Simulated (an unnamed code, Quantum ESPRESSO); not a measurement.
# 1T-ZnCl2, 1 layer in a field-effect set-up, part 3 of 8

Aim: where the induced charge goes and how the bands change when 1T-ZnCl2, 1 layer is doped by a gate.

Quantum ESPRESSO 7.5; plane-wave DFT, LDA, GBRV ultrasoft pseudopotentials; geometry by the unnamed code with PAW datasets.

So far. Step 3 (SCF with pw.x: neutral sheet, no gate): The run needed 15 iterations to bring the estimated error under 1e-07 Ry.

### 6. Bands along a path: neutral sheet, no gate

A bands run reads the converged density and follows the path given under K_POINTS.

The input, g0.bands.in:

```
&control
  prefix = 'g0.bands'
  outdir = './out'
  pseudo_dir = './pseudo'
  calculation = 'bands'
  tefield = .true.
  dipfield = .true.
/
&system
  ibrav = 0
  nat = 3
  ntyp = 2
  ecutwfc = 40
  ecutrho = 200
  occupations = 'smearing'
  smearing = 'fd'
  degauss = 0.004
  edir = 3
  emaxpos = 0.223659
  eopreg = 0.01
  eamp = 0.0
  nbnd = 23
/
&electrons
  conv_thr = 1e-07
  mixing_beta = 0.4
  electron_maxstep = 120
  mixing_mode = 'local-TF'
/
ATOMIC_SPECIES
  Cl  35.4500  cl_lda_v1.4.uspp.F.UPF
  Zn  65.3800  zn_lda_v1.uspp.F.UPF
CELL_PARAMETERS angstrom
  3.59403265302898 0.00000000000000 0.00000000000000
  -1.79701632651449 3.11252357955388 -0.00000000000000
  0.00000000000000 -0.00000000000000 24.61184287760000
ATOMIC_POSITIONS crystal
  Cl  0.666666666667 0.333333333333 0.444323806631
  Zn  0.000000000000 0.000000000000 0.500000176701
  Cl  0.333333333333 0.666666666667 0.555676016669
K_POINTS crystal_b
4
  0.0000000000 0.0000000000 0.0000000000 14
  0.5000000000 0.0000000000 0.0000000000 14
  0.3333333333 0.3333333333 0.0000000000 14
  0.0000000000 0.0000000000 0.0000000000 1
```

Run with:

```
cp -r out/g0.save out/g0.bands.save
cp out/g0.xml out/g0.bands.xml
OMP_NUM_THREADS=1 mpirun -n 4 pw.x -nk 4 -in g0.bands.in > g0.bands.out
```

Log:

```text
[banner, memory and clock lines left out]
Program PWSCF v.7.5 starts

          URL

     Presently no symmetry can be used with electric field

     Atomic positions and unit cell read from directory:
     ./out/g0.bands.save/

     G-vector sticks info

     bravais-lattice index     =            0
     lattice parameter (alat)  =       6.7917  a.u.
     unit-cell volume          =    1857.9559 (a.u.)^3
     number of atoms/cell      =            3
     number of atomic types    =            2
     number of electrons       =        34.00
     number of Kohn-Sham states=           23
     kinetic-energy cutoff     =      40.0000  Ry
     charge density cutoff     =     200.0000  Ry
     Exchange-correlation= SLA  PZ   NOGX NOGC
                           (   1   1   0   0   0   0   0)

     celldm(1)=   6.791737  celldm(2)=   0.000000  celldm(3)=   0.000000
     celldm(4)=   0.000000  celldm(5)=   0.000000  celldm(6)=   0.000000

     crystal axes: (cart. coord. in units of alat)
               a(1) = (   1.000000   0.000000   0.000000 )
               a(2) = (  -0.500000   0.866025  -0.000000 )
               a(3) = (   0.000000  -0.000000   6.847974 )

     reciprocal axes: (cart. coord. in units 2 pi/alat)
               b(1) = (  1.000000  0.577350  0.000000 )
               b(2) = ( -0.000000  1.154701  0.000000 )
               b(3) = ( -0.000000  0.000000  0.146029 )

     PseudoPot. # 1 for Cl read from file:
     ./pseudo/cl_lda_v1.4.uspp.F.UPF
     Pseudo is Ultrasoft + core correction, Zval =  7.0
     Generated by new atomic code, or converted to UPF format
     Using radial grid of  909 points,  6 beta functions with:
                l(1) =   0
                l(2) =   0
                l(3) =   1
                l(4) =   1
                l(5) =   2
                l(6) =   2
     Q(r) pseudized with  8 coefficients,  rinner =    1.300   1.300   1.300
                                                       1.300   1.300

     PseudoPot. # 2 for Zn read from file:
     ./pseudo/zn_lda_v1.uspp.F.UPF
     Pseudo is Ultrasoft, Zval = 20.0
     Generated by new atomic code, or converted to UPF format
     Using radial grid of  943 points,  6 beta functions with:
                l(1) =   0
                l(2) =   0
                l(3) =   1
                l(4) =   1
                l(5) =   2
                l(6) =   2
     Q(r) pseudized with  8 coefficients,  rinner =    1.100   1.100   1.100
                                                       1.100   1.100

     atomic species   valence    mass     pseudopotential
     Cl                7.00    35.45000     Cl( 1.00)
     Zn               20.00    65.38000     Zn( 1.00)

     No symmetry found

   Cartesian axes

     site n.     atom                  positions (alat units)
         1        Cl     tau(   1) = (   0.5000000   0.2886751   3.0427180  )
         2        Zn     tau(   2) = (   0.0000000   0.0000000   3.4239883  )
         3        Cl     tau(   3) = (  -0.0000000   0.5773503   3.8052550  )

     number of k points=    43  Fermi-Dirac smearing, width (Ry)=  0.0040
                       cart. coord. in units 2pi/alat
        k(    1) = (   0.0000000   0.0000000   0.0000000), wk =   0.0465116
        k(    2) = (   0.0357143   0.0206197   0.0000000), wk =   0.0465116
        k(    3) = (   0.0714286   0.0412393   0.0000000), wk =   0.0465116
        k(    4) = (   0.1071429   0.0618590   0.0000000), wk =   0.0465116
        k(    5) = (   0.1428571   0.0824786   0.0000000), wk =   0.0465116
        k(    6) = (   0.1785714   0.1030983   0.0000000), wk =   0.0465116
        k(    7) = (   0.2142857   0.1237179   0.0000000), wk =   0.0465116
        k(    8) = (   0.2500000   0.1443376   0.0000000), wk =   0.0465116
        k(    9) = (   0.2857143   0.1649572   0.0000000), wk =   0.0465116
        k(   10) = (   0.3214286   0.1855769   0.0000000), wk =   0.0465116
        k(   11) = (   0.3571429   0.2061965   0.0000000), wk =   0.0465116
        k(   12) = (   0.3928571   0.2268162   0.0000000), wk =   0.0465116
        k(   13) = (   0.4285714   0.2474358   0.0000000), wk =   0.0465116
        k(   14) = (   0.4642857   0.2680555   0.0000000), wk =   0.0465116
        k(   15) = (   0.5000000   0.2886751   0.0000000), wk =   0.0465116
        k(   16) = (   0.4880952   0.3092948   0.0000000), wk =   0.0465116
        k(   17) = (   0.4761905   0.3299144   0.0000000), wk =   0.0465116
        k(   18) = (   0.4642857   0.3505341   0.0000000), wk =   0.0465116
        k(   19) = (   0.4523810   0.3711537   0.0000000), wk =   0.0465116
        k(   20) = (   0.4404762   0.3917734   0.0000000), wk =   0.0465116
        k(   21) = (   0.4285714   0.4123930   0.0000000), wk =   0.0465116
        k(   22) = (   0.4166667   0.4330127   0.0000000), wk =   0.0465116
        k(   23) = (   0.4047619   0.4536324   0.0000000), wk =   0.0465116
        k(   24) = (   0.3928571   0.4742520   0.0000000), wk =   0.0465116
        k(   25) = (   0.3809524   0.4948717   0.0000000), wk =   0.0465116
        k(   26) = (   0.3690476   0.5154913   0.0000000), wk =   0.0465116
        k(   27) = (   0.3571429   0.5361110   0.0000000), wk =   0.0465116
        k(   28) = (   0.3452381   0.5567306   0.0000000), wk =   0.0465116
        k(   29) = (   0.3333333   0.5773503   0.0000000), wk =   0.0465116
        k(   30) = (   0.3095238   0.5361110   0.0000000), wk =   0.0465116
        k(   31) = (   0.2857143   0.4948717   0.0000000), wk =   0.0465116
        k(   32) = (   0.2619048   0.4536324   0.0000000), wk =   0.0465116
        k(   33) = (   0.2380952   0.4123930   0.0000000), wk =   0.0465116
        k(   34) = (   0.2142857   0.3711537   0.0000000), wk =   0.0465116
        k(   35) = (   0.1904762   0.3299144   0.0000000), wk =   0.0465116
        k(   36) = (   0.1666667   0.2886751   0.0000000), wk =   0.0465116
        k(   37) = (   0.1428571   0.2474358   0.0000000), wk =   0.0465116
        k(   38) = (   0.1190476   0.2061965   0.0000000), wk =   0.0465116
        k(   39) = (   0.0952381   0.1649572   0.0000000), wk =   0.0465116
        k(   40) = (   0.0714286   0.1237179   0.0000000), wk =   0.0465116
        k(   41) = (   0.0476190   0.0824786   0.0000000), wk =   0.0465116
        k(   42) = (   0.0238095   0.0412393   0.0000000), wk =   0.0465116
        k(   43) = (   0.0000000   0.0000000   0.0000000), wk =   0.0465116

     Dense  grid:    88745 G-vectors     FFT dimensions: (  32,  32, 216)

     Smooth grid:    63625 G-vectors     FFT dimensions: (  27,  27, 192)

     The potential is recalculated from file :
     ./out/g0.bands.save/charge-density

[...]
-128.2206 -82.8685 -82.8682 -82.8676 -18.5630 -18.4369 -10.5964 -10.4312
   -10.2446 -10.0097 -10.0045  -9.1514  -8.6323  -6.9784  -6.8881  -5.6854
    -5.5124  -0.9704   1.7584   3.4948   3.8092   4.3893   5.5536

          k = 0.4881 0.3093 0.0000 (  7970 PWs)   bands (ev):

  -128.2206 -82.8685 -82.8682 -82.8676 -18.5620 -18.4364 -10.5936 -10.4310
   -10.2440 -10.0112 -10.0054  -9.1525  -8.6266  -6.9924  -6.8891  -5.6837
    -5.5228  -0.9572   1.7792   3.5042   3.8151   4.3666   5.5544

          k = 0.4762 0.3299 0.0000 (  7960 PWs)   bands (ev):

  -128.2206 -82.8685 -82.8682 -82.8676 -18.5591 -18.4347 -10.5853 -10.4306
   -10.2423 -10.0157 -10.0079  -9.1559  -8.6096  -7.0331  -6.8924  -5.6792
    -5.5528  -0.9187   1.8405   3.5319   3.8329   4.3042   5.5563

          k = 0.4643 0.3505 0.0000 (  7968 PWs)   bands (ev):

  -128.2206 -82.8685 -82.8682 -82.8676 -18.5543 -18.4321 -10.5718 -10.4298
   -10.2395 -10.0228 -10.0123  -9.1616  -8.5817  -7.0966  -6.8993  -5.6733
    -5.5994  -0.8580   1.9392   3.5755   3.8626   4.2164   5.5584

          k = 0.4524 0.3712 0.0000 (  7948 PWs)   bands (ev):

  -128.2206 -82.8685 -82.8682 -82.8676 -18.5477 -18.4286 -10.5535 -10.4284
   -10.2356 -10.0321 -10.0183  -9.1697  -8.5435  -7.1778  -6.9119  -5.6678
    -5.6574  -0.7800   2.0705   3.6279   3.9045   4.1234   5.5588

          k = 0.4405 0.3918 0.0000 (  7956 PWs)   bands (ev):

  -128.2206 -82.8685 -82.8682 -82.8676 -18.5394 -18.4247 -10.5309 -10.4265
   -10.2307 -10.0431 -10.0262  -9.1801  -8.4958  -7.2709  -6.9330  -5.7205
    -5.6644  -0.6907   2.2277   3.6684   3.9586   4.0576   5.5555

          k = 0.4286 0.4124 0.0000 (  7938 PWs)   bands (ev):

  -128.2206 -82.8685 -82.8683 -82.8676 -18.5297 -18.4204 -10.5048 -10.4239
   -10.2249 -10.0554 -10.0357  -9.1929  -8.4392  -7.3698  -6.9658  -5.7816
    -5.6642  -0.5965   2.4029   3.6589   4.0253   4.0651   5.5469

          k = 0.4167 0.4330 0.0000 (  7951 PWs)   bands (ev):

  -128.2206 -82.8685 -82.8683 -82.8676 -18.5187 -18.4163 -10.4763 -10.4203
   -10.2182 -10.0683 -10.0469  -9.2079  -8.3749  -7.4694  -7.0133  -5.8339
    -5.6680  -0.5039   2.5868   3.5980   4.1049   4.1525   5.5323

          k = 0.4048 0.4536 0.0000 (  7953 PWs)   bands (ev):

  -128.2206 -82.8685 -82.8683 -82.8676 -18.5067 -18.4127 -10.4468 -10.4157
   -10.2106 -10.0815 -10.0595  -9.2246  -8.3038  -7.5646  -7.0767  -5.8724
    -5.6763  -0.4187   2.7690   3.5217   4.1971   4.2855   5.5128

          k = 0.3929 0.4743 0.0000 (  7949 PWs)   bands (ev):

  -128.2206 -82.8685 -82.8683 -82.8676 -18.4940 -18.4101 -10.4181 -10.4099
   -10.2023 -10.0946 -10.0730  -9.2423  -8.2271  -7.6516  -7.1550  -5.8948
    -5.6892  -0.3451   2.9385   3.4512   4.3004   4.4402   5.4914

          k = 0.3810 0.4949 0.0000 (  7951 PWs)   bands (ev):

  -128.2206 -82.8685 -82.8683 -82.8676 -18.4807 -18.4089 -10.4030 -10.3923
   -10.1932 -10.1073 -10.0866  -9.2600  -8.1462  -7.7271  -7.2444  -5.9011
    -5.7068  -0.2862   3.0848   3.3949   4.4105   4.6002   5.4728

          k = 0.3690 0.5155 0.0000 (  7941 PWs)   bands (ev):

  -128.2206 -82.8684 -82.8683 -82.8676 -18.4673 -18.4098 -10.3949 -10.3723
   -10.1833 -10.1194 -10.0990  -9.2761  -8.0636  -7.7890  -7.3389  -5.8936
    -5.7288  -0.2430   3.1995   3.3554   4.5187   4.7486   5.4537

          k = 0.3571 0.5361 0.0000 (  7957 PWs)   bands (ev):

  -128.2206 -82.8684 -82.8684 -82.8676 -18.4540 -18.4131 -10.3857 -10.3604
   -10.1725 -10.1307 -10.1088  -9.2893  -7.9837  -7.8360  -7.4297  -5.8751
    -5.7548  -0.2149   3.2779   3.3326   4.6116   4.8653   5.4409

          k = 0.3452 0.5567 0.0000 (  7977 PWs)   bands (ev):

  -128.2206 -82.8684 -82.8684 -82.8676 -18.4412 -18.4194 -10.3757 -10.3582
   -10.1615 -10.1413 -10.1147  -9.2979  -7.9165  -7.8673  -7.5026  -5.8485
    -5.7843  -0.2000   3.3195   3.3243   4.6742   4.9337   5.4448

          k = 0.3333 0.5774 0.0000 (  7983 PWs)   bands (ev):

  -128.2206 -82.8684 -82.8684 -82.8676 -18.4294 -18.4289 -10.3651 -10.3650
   -10.1512 -10.1511 -10.1166  -9.3010  -7.8833  -7.8832  -7.5330  -5.8168
    -5.8167  -0.1957   3.3272   3.3275   4.6959   4.9535   5.4547

          k = 0.3095 0.5361 0.0000 (  7963 PWs)   bands (ev):

  -128.2206 -82.8684 -82.8684 -82.8676 -18.4603 -18.4085 -10.3959 -10.3439
   -10.1692 -10.1378 -10.1110  -9.2886  -7.9434  -7.8715  -7.4290  -5.8864
    -5.7468  -0.2068   3.2664   3.3495   4.6227   4.9037   5.4293

          k = 0.2857 0.4949 0.0000 (  7949 PWs)   bands (ev):

  -128.2206 -82.8684 -82.8683 -82.8676 -18.5087 -18.3944 -10.4303 -10.3263
   -10.1861 -10.1375 -10.1007  -9.2536  -8.0296  -7.8097  -7.2338  -5.9543
    -5.6805  -0.2259   3.1499   3.3601   4.4691   4.7800   5.3551

          k = 0.2619 0.4536 0.0000 (  7939 PWs)   bands (ev):

  -128.2206 -82.8684 -82.8683 -82.8676 -18.5748 -18.3883 -10.4537 -10.3182
   -10.2010 -10.1483 -10.0924  -9.2007  -8.0584  -7.7113  -7.0204  -6.0079
    -5.6292  -0.2374   3.0226   3.3183   4.3083   4.5898   5.1893

          k = 0.2381 0.4124 0.0000 (  7929 PWs)   bands (ev):

  -128.2206 -82.8684 -82.8683 -82.8676 -18.6572 -18.3910 -10.4619 -10.3270
   -10.2085 -10.1666 -10.0894  -9.1324  -8.0102  -7.5920  -6.8070  -6.0336
    -5.6001  -0.2334   2.9088   3.1909   4.1554   4.3868   4.9462

          k = 0.2143 0.3712 0.0000 (  7925 PWs)   bands (ev):

  -128.2206 -82.8684 -82.8682 -82.8676 -18.7525 -18.4024 -10.4586 -10.3536
   -10.2050 -10.1892 -10.0927  -9.0483  -7.8835  -7.4654  -6.6026  -6.0197
    -5.5965  -0.2135   2.8130   2.9768   3.9697   4.1928   4.5784

          k = 0.1905 0.3299 0.0000 (  7923 PWs)   bands (ev):

  -128.2206 -82.8684 -82.8682 -82.8676 -18.8565 -18.4217 -10.4516 -10.3893
   -10.2144 -10.1941 -10.1011  -8.9494  -7.6862  -7.3364  -6.4144  -5.9625
    -5.6172  -0.1854   2.7183   2.7212   3.6990   3.9296   4.2554

          k = 0.1667 0.2887 0.0000 (  7931 PWs)   bands (ev):

  -128.2206 -82.8683 -82.8682 -82.8676 -18.9637 -18.4472 -10.4482 -10.4252
   -10.2434 -10.1796 -10.1103  -8.8423  -7.4306  -7.1967  -6.2486  -5.8697
    -5.6567  -0.1681   2.4737   2.6023   3.3750   3.5971   4.0071

          k = 0.1429 0.2474 0.0000 (  7927 PWs)   bands (ev):

  -128.2206 -82.8683 -82.8682 -82.8676 -19.0689 -18.4765 -10.4558 -10.4521
   -10.2783 -10.1637 -10.1158  -8.7385  -7.1320  -7.0304  -6.1128  -5.7574
    -5.7033  -0.1926   2.2968   2.4157   3.0620   3.2797   3.7737

          k = 0.1190 0.2062 0.0000 (  7921 PWs)   bands (ev):

  -128.2206 -82.8682 -82.8681 -82.8676 -19.1671 -18.5071 -10.4791 -10.4623
   -10.3184 -10.1478 -10.1161  -8.6505  -6.8252  -6.8092  -6.0217  -5.7343
    -5.6437  -0.2912   2.1387   2.2253   2.8011   3.0089   3.5643

          k = 0.0952 0.1650 0.0000 (  7921 PWs)   bands (ev):

  -128.2206 -82.8682 -82.8681 -82.8676 -19.2536 -18.5364 -10.4949 -10.4759
   -10.3601 -10.1330 -10.1131  -8.5848  -6.5827  -6.4885  -5.9947  -5.7162
    -5.5434  -0.4713   1.7968   2.2522   2.5974   2.8017   3.3941

          k = 0.0714 0.1237 0.0000 (  7903 PWs)   bands (ev):

  -128.2206 -82.8681 -82.8681 -82.8676 -19.3248 -18.5621 -10.5045 -10.4898
   -10.3982 -10.1204 -10.1091  -8.5410  -6.3216  -6.2170  -6.0019  -5.6492
    -5.4672  -0.7026   1.4426   2.2999   2.4412   2.6851   3.2795

          k = 0.0476 0.0825 0.0000 (  7899 PWs)   bands (ev):

  -128.2206 -82.8681 -82.8681 -82.8676 -19.3777 -18.5820 -10.5096 -10.5016
   -10.4283 -10.1106 -10.1055  -8.5145  -6.1126  -6.0749  -5.9313  -5.5520
    -5.4217  -0.9318   1.1311   2.2835   2.3288   2.6582   3.1754

          k = 0.0238 0.0412 0.0000 (  7895 PWs)   bands (ev):

  -128.2206 -82.8681 -82.8681 -82.8676 -19.4103 -18.5946 -10.5118 -10.5096
   -10.4474 -10.1045 -10.1032  -8.5008  -6.1201  -5.8873  -5.8414  -5.4518
    -5.4072  -1.1013   0.9153   2.2421   2.2608   2.6493   3.1104

          k = 0.0000 0.0000 0.0000 (  7869 PWs)   bands (ev):

  -128.2206 -82.8681 -82.8681 -82.8676 -19.4213 -18.5989 -10.5124 -10.5124
   -10.4539 -10.1024 -10.1024  -8.4966  -6.1268  -5.8135  -5.8135  -5.4082
    -5.4082  -1.1640   0.8378   2.2245   2.2379   2.6437   3.0883

     XML data file, pseudopotentials, collected wavefunctions

[key lines of the parts left out:]
Dipole field          0.0000 Ry au,
```

Read from the output:

```
valence top, on the run's zero       : -5.397 eV
conduction bottom, on the run's zero : -1.164 eV
gap by band count                    : 4.233 eV
```

Band numbers count within the set of bands kept for display. Electronic bands along the path, in eV, zero at the highest filled level of the SCF mesh; v1 is the highest filled band, c1 the lowest empty one:

```csv
point,v4,v3,v2,v1,c1,c2
Γ,-0.42,-0.42,-0.01,-0.01,4.23,6.24
halfway,-1.13,-1.05,-0.47,-0.03,5.07,7.12
M,-1.58,-1.49,-0.29,-0.11,4.43,7.16
halfway,-2.07,-1.62,-0.44,-0.27,4.89,7.98
K,-2.49,-2.14,-0.42,-0.42,5.20,8.73
halfway,-1.80,-0.85,-0.47,-0.26,5.23,7.87
Γ,-0.42,-0.42,-0.01,-0.01,4.23,6.24
```

Along this path the valence top lies between Γ and M and the conduction bottom at Γ.

[end of part 3 of 8]

[Logs are printed without paths, hosts, clocks, repeated set-up lines and the standing remarks that a program may print on its own settings, such as how far it seeks lower states.]

[Hosts, paths, dates, database ids (printed as entryN), source tags and the programs' standing remarks are cut or masked in the printed files.]

[Maps of the electrostatic potential energy from the unnamed code leave out the sawtooth potential of an applied field or a dipole correction, so their vacuum need not be flat; planar profiles and work functions include it.]
